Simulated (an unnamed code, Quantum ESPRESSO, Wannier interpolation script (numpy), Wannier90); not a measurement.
**Is 1T SbSBr monolayer topological?**

Aim: the topological invariants of the filled bands of 1T SbSBr monolayer with spin–orbit coupling.

Program: the unnamed code. Level of theory: PBE, plane waves, spinors with spin–orbit coupling. Results are calculated unless marked as measured.

This is a report of a sequence of runs, with most program output left out.

**1. Starting point**

The cell holds 3 atoms: 1 Sb, 1 S and 1 Br. Its edges and angles: a = 3.451 Å, b = 3.451 Å, c = 15.900 Å, α = 90.0°, β = 90.0°, γ = 120.0°. own sheet built from covalent radii, 13 A of vacuum; start for a relaxation. Vacuum lies along c.

 

**2. Coarse relaxation**

The built sheet is only a guess, so atoms and in-plane cell are relaxed first, cheaply: no spin–orbit coupling and a coarse mesh. The height of the cell is held.

Input file input.yaml:

```yaml
crystal:
  lattice:
    - [3.45058, 0.0, 0.0]
    - [-1.72529, 2.98829, 0.0]
    - [0.0, 0.0, 15.9]
  atoms:
    - { symbol: Sb, position: [0.0, 0.0, 0.5052469] }
    - { symbol: S, position: [0.33333333, 0.66666667, 0.58842294] }
    - { symbol: Br, position: [0.66666667, 0.33333333, 0.40633016] }
kpoints:
  mp_grid: { grid: [6, 6, 1] }
scf:
  occupations: { method: fermi_dirac, width: 0.05 }
  max_iter: 100
  lower_state_search: "off"
hamiltonian:
  xc: pbe
  pseudopotentials: { kind: paw, paw: { folder: soft_1 } }
relax:
  adjacent_minimum: "off"
  f_tol: 0.05
  max_steps: 40
  cell: { fix: [c, alpha, beta] }
```

The run is started by

```sh
dft run input.yaml --threads 4 --pin off --max-ram 10240MiB --backend cpu --events-out ev --progress --plain --runs-dir out
```

Wall time 6.9 s (4 threads of Arm Neoverse V1, shared host); peak memory 0.37 GiB.

The steps of the relaxation:

| step | energy less that of the first step (eV) | largest force component (eV/Å) | pressure (GPa) | volume (Å³) |
| --- | --- | --- | --- | --- |
| 1 | 0.0000 | 6.2331 | 17.38 | 163.95 |
| 2 | -2.0165 | 2.6336 | 9.61 | 171.32 |
| 3 | -3.0278 | 0.9260 | 3.71 | 188.03 |
| 4 | -3.3148 | 0.3212 | 1.28 | 205.30 |
| 5 | -3.3660 | 0.0658 | 0.21 | 215.58 |
| 6 | -3.3674 | 0.0082 | 0.01 | 217.31 |
| 7* | -3.3808 | 0.0089 | 0.10 | 217.31 |
| 8 | -3.3817 | 0.0139 | 0.02 | 219.20 |
| 9* | -3.3817 | 0.0139 | 0.02 | 219.20 |

Relaxation steps marked * repeat the geometry before them on a plane-wave basis chosen anew for their cell, so energy and pressure can jump there.

Forces are held to the 6 operations that the run works with; a distortion that breaks them can't arise in this run.

| cell as run | before | after | change |
| --- | --- | --- | --- |
| a (Å) | 3.451 | 3.990 | +15.6 % |
| b (Å) | 3.451 | 3.990 | +15.6 % |

The atoms that moved most (Å, along periodic axes as changes of fractional coordinates times the final cell, across vacuum about the mean position):

| atom | dx | dy | dz | length |
| --- | --- | --- | --- | --- |
| Br3 | 0.000 | 0.000 | -0.262 | 0.262 |
| S2 | 0.000 | 0.000 | 0.159 | 0.159 |
| Sb1 | 0.000 | 0.000 | 0.102 | 0.102 |

The relaxed structure:

```xyz
3
Lattice="3.9898 0.0000 0.0000 -1.9949 3.4553 0.0000 0.0000 0.0000 15.9000" Properties=species:S:1:pos:R:3
Sb    0.0000    0.0000    8.1359
S     0.0000    2.3035    9.5154
Br    1.9949    1.1518    6.1987
```

**3. Relaxation**

A finer mesh and a tighter force limit carry the relaxation on; a new start also renews the basis for the changed cell.

input.yaml, the sections that differ from step 2:

```yaml
crystal:
  lattice:
    - [3.9898296103, 0.0, 0.0]
    - [-1.9949148051, 3.4552937993, 0.0]
    - [0.0, 0.0, 15.9]
  atoms:
    - { symbol: Sb, position: [0.0, 0.0, 0.5116919912] }
    - { symbol: S, position: [0.3333333333, 0.6666666667, 0.5984504543] }
    - { symbol: Br, position: [0.6666666667, 0.3333333333, 0.3898575545] }
kpoints:
  mp_grid: { grid: [7, 7, 1] }
relax:
  adjacent_minimum: "off"
  f_tol: 0.01
  max_steps: 60
  cell: { fix: [c, alpha, beta] }
# scf, hamiltonian: as in step 2
```

Wall time 3.6 s (4 threads); peak memory 0.38 GiB; 13 s of CPU time.

Little changed from the start: no atom moved by 0.005 Å and no cell edge by 0.1 %.

**4. The state with spin–orbit coupling, the unnamed code**

Spin–orbit coupling can change the order of the bands, so the run uses two-component states.

Input file input.yaml:

```yaml
crystal:
  lattice:
    - [3.9913314131, 0.0, 0.0]
    - [-1.9956657065, 3.4565943987, 0.0]
    - [0.0, 0.0, 15.9]
  atoms:
    - { symbol: Sb, position: [0.0, 0.0, 0.5116334294] }
    - { symbol: S, position: [0.3333333333, 0.6666666667, 0.5984322867] }
    - { symbol: Br, position: [0.6666666667, 0.3333333333, 0.3899342838] }
kpoints:
  mp_grid: { grid: [6, 6, 1] }
  band_path:
    path:
      - [0.0, 0.0, 0.0]
      - [0.5, 0.0, 0.0]
      - [0.3333333333, 0.3333333333, 0.0]
      - [0.0, 0.0, 0.0]
    npoints: 15
scf:
  occupations: { method: fermi_dirac, width: 0.05 }
  n_extra_bands: 8
  max_iter: 120
  lower_state_search: "off"
hamiltonian:
  xc: pbe
  pseudopotentials: { kind: paw_fr, paw: { folder: soft_1 } }
magnetization:
  noncollinear: true
  spin_orbit: true
output:
  write_bands: true
  eigenvalues: true
checkpoint:
  write: ck
```

Wall time 18 s (4 threads); peak memory 0.83 GiB; 69 s of CPU time.

This step gave:

| Quantity | Value |
| --- | --- |
| Fermi energy | -1.044 eV |
| gap, the smaller of mesh and path | 1.241 eV |

The run, held to time reversal, converged; its Fermi energy lies at -1.04 eV on this program's zero.

**5. Topological invariants**

The run restarts from the converged density, follows the filled states over planes of the zone, and reads parities where the symmetry of the state allows it.

input.yaml, the sections that differ from step 4:

```yaml
kpoints:
  mp_grid: { grid: [6, 6, 1] }
checkpoint:
  read: ck
output:
  topological_invariants: true
# crystal, scf, hamiltonian, magnetization: as in step 4
```

The job ended after 14 s (4 threads; peak memory 0.83 GiB).

Planes of the zone:

| normal | place | result |
| --- | --- | --- |
| b3 | centre | ν = 0 |

The Z₂ index is 0: no edge states are protected by time reversal.

**6. What came out**

```
direct gap between filled and empty bands : open
Z₂ index of the sheet                     : 0
```

**Reading.** The Z₂ index is 0: no edge states are protected by time reversal.

[Logs and program files are shortened in this print: banners, set-up blocks, solver, clock and traceback lines can be left out without a mark of their own.]

[Logs are printed without paths, hosts, clocks, repeated set-up lines and the standing remarks that a program may print on its own settings, such as how far it seeks lower states.]

[Hosts, paths, dates, database ids (printed as entryN), source tags and the programs' standing remarks are cut or masked in the printed files.]

[Where a cell is said to come from a database of computed structures, the database is the Materials Project.]

[Lattice constants of own cells that a recipe calls measured were typed without a cited source.]

[This study's Quantum ESPRESSO runs used version 7.5.]
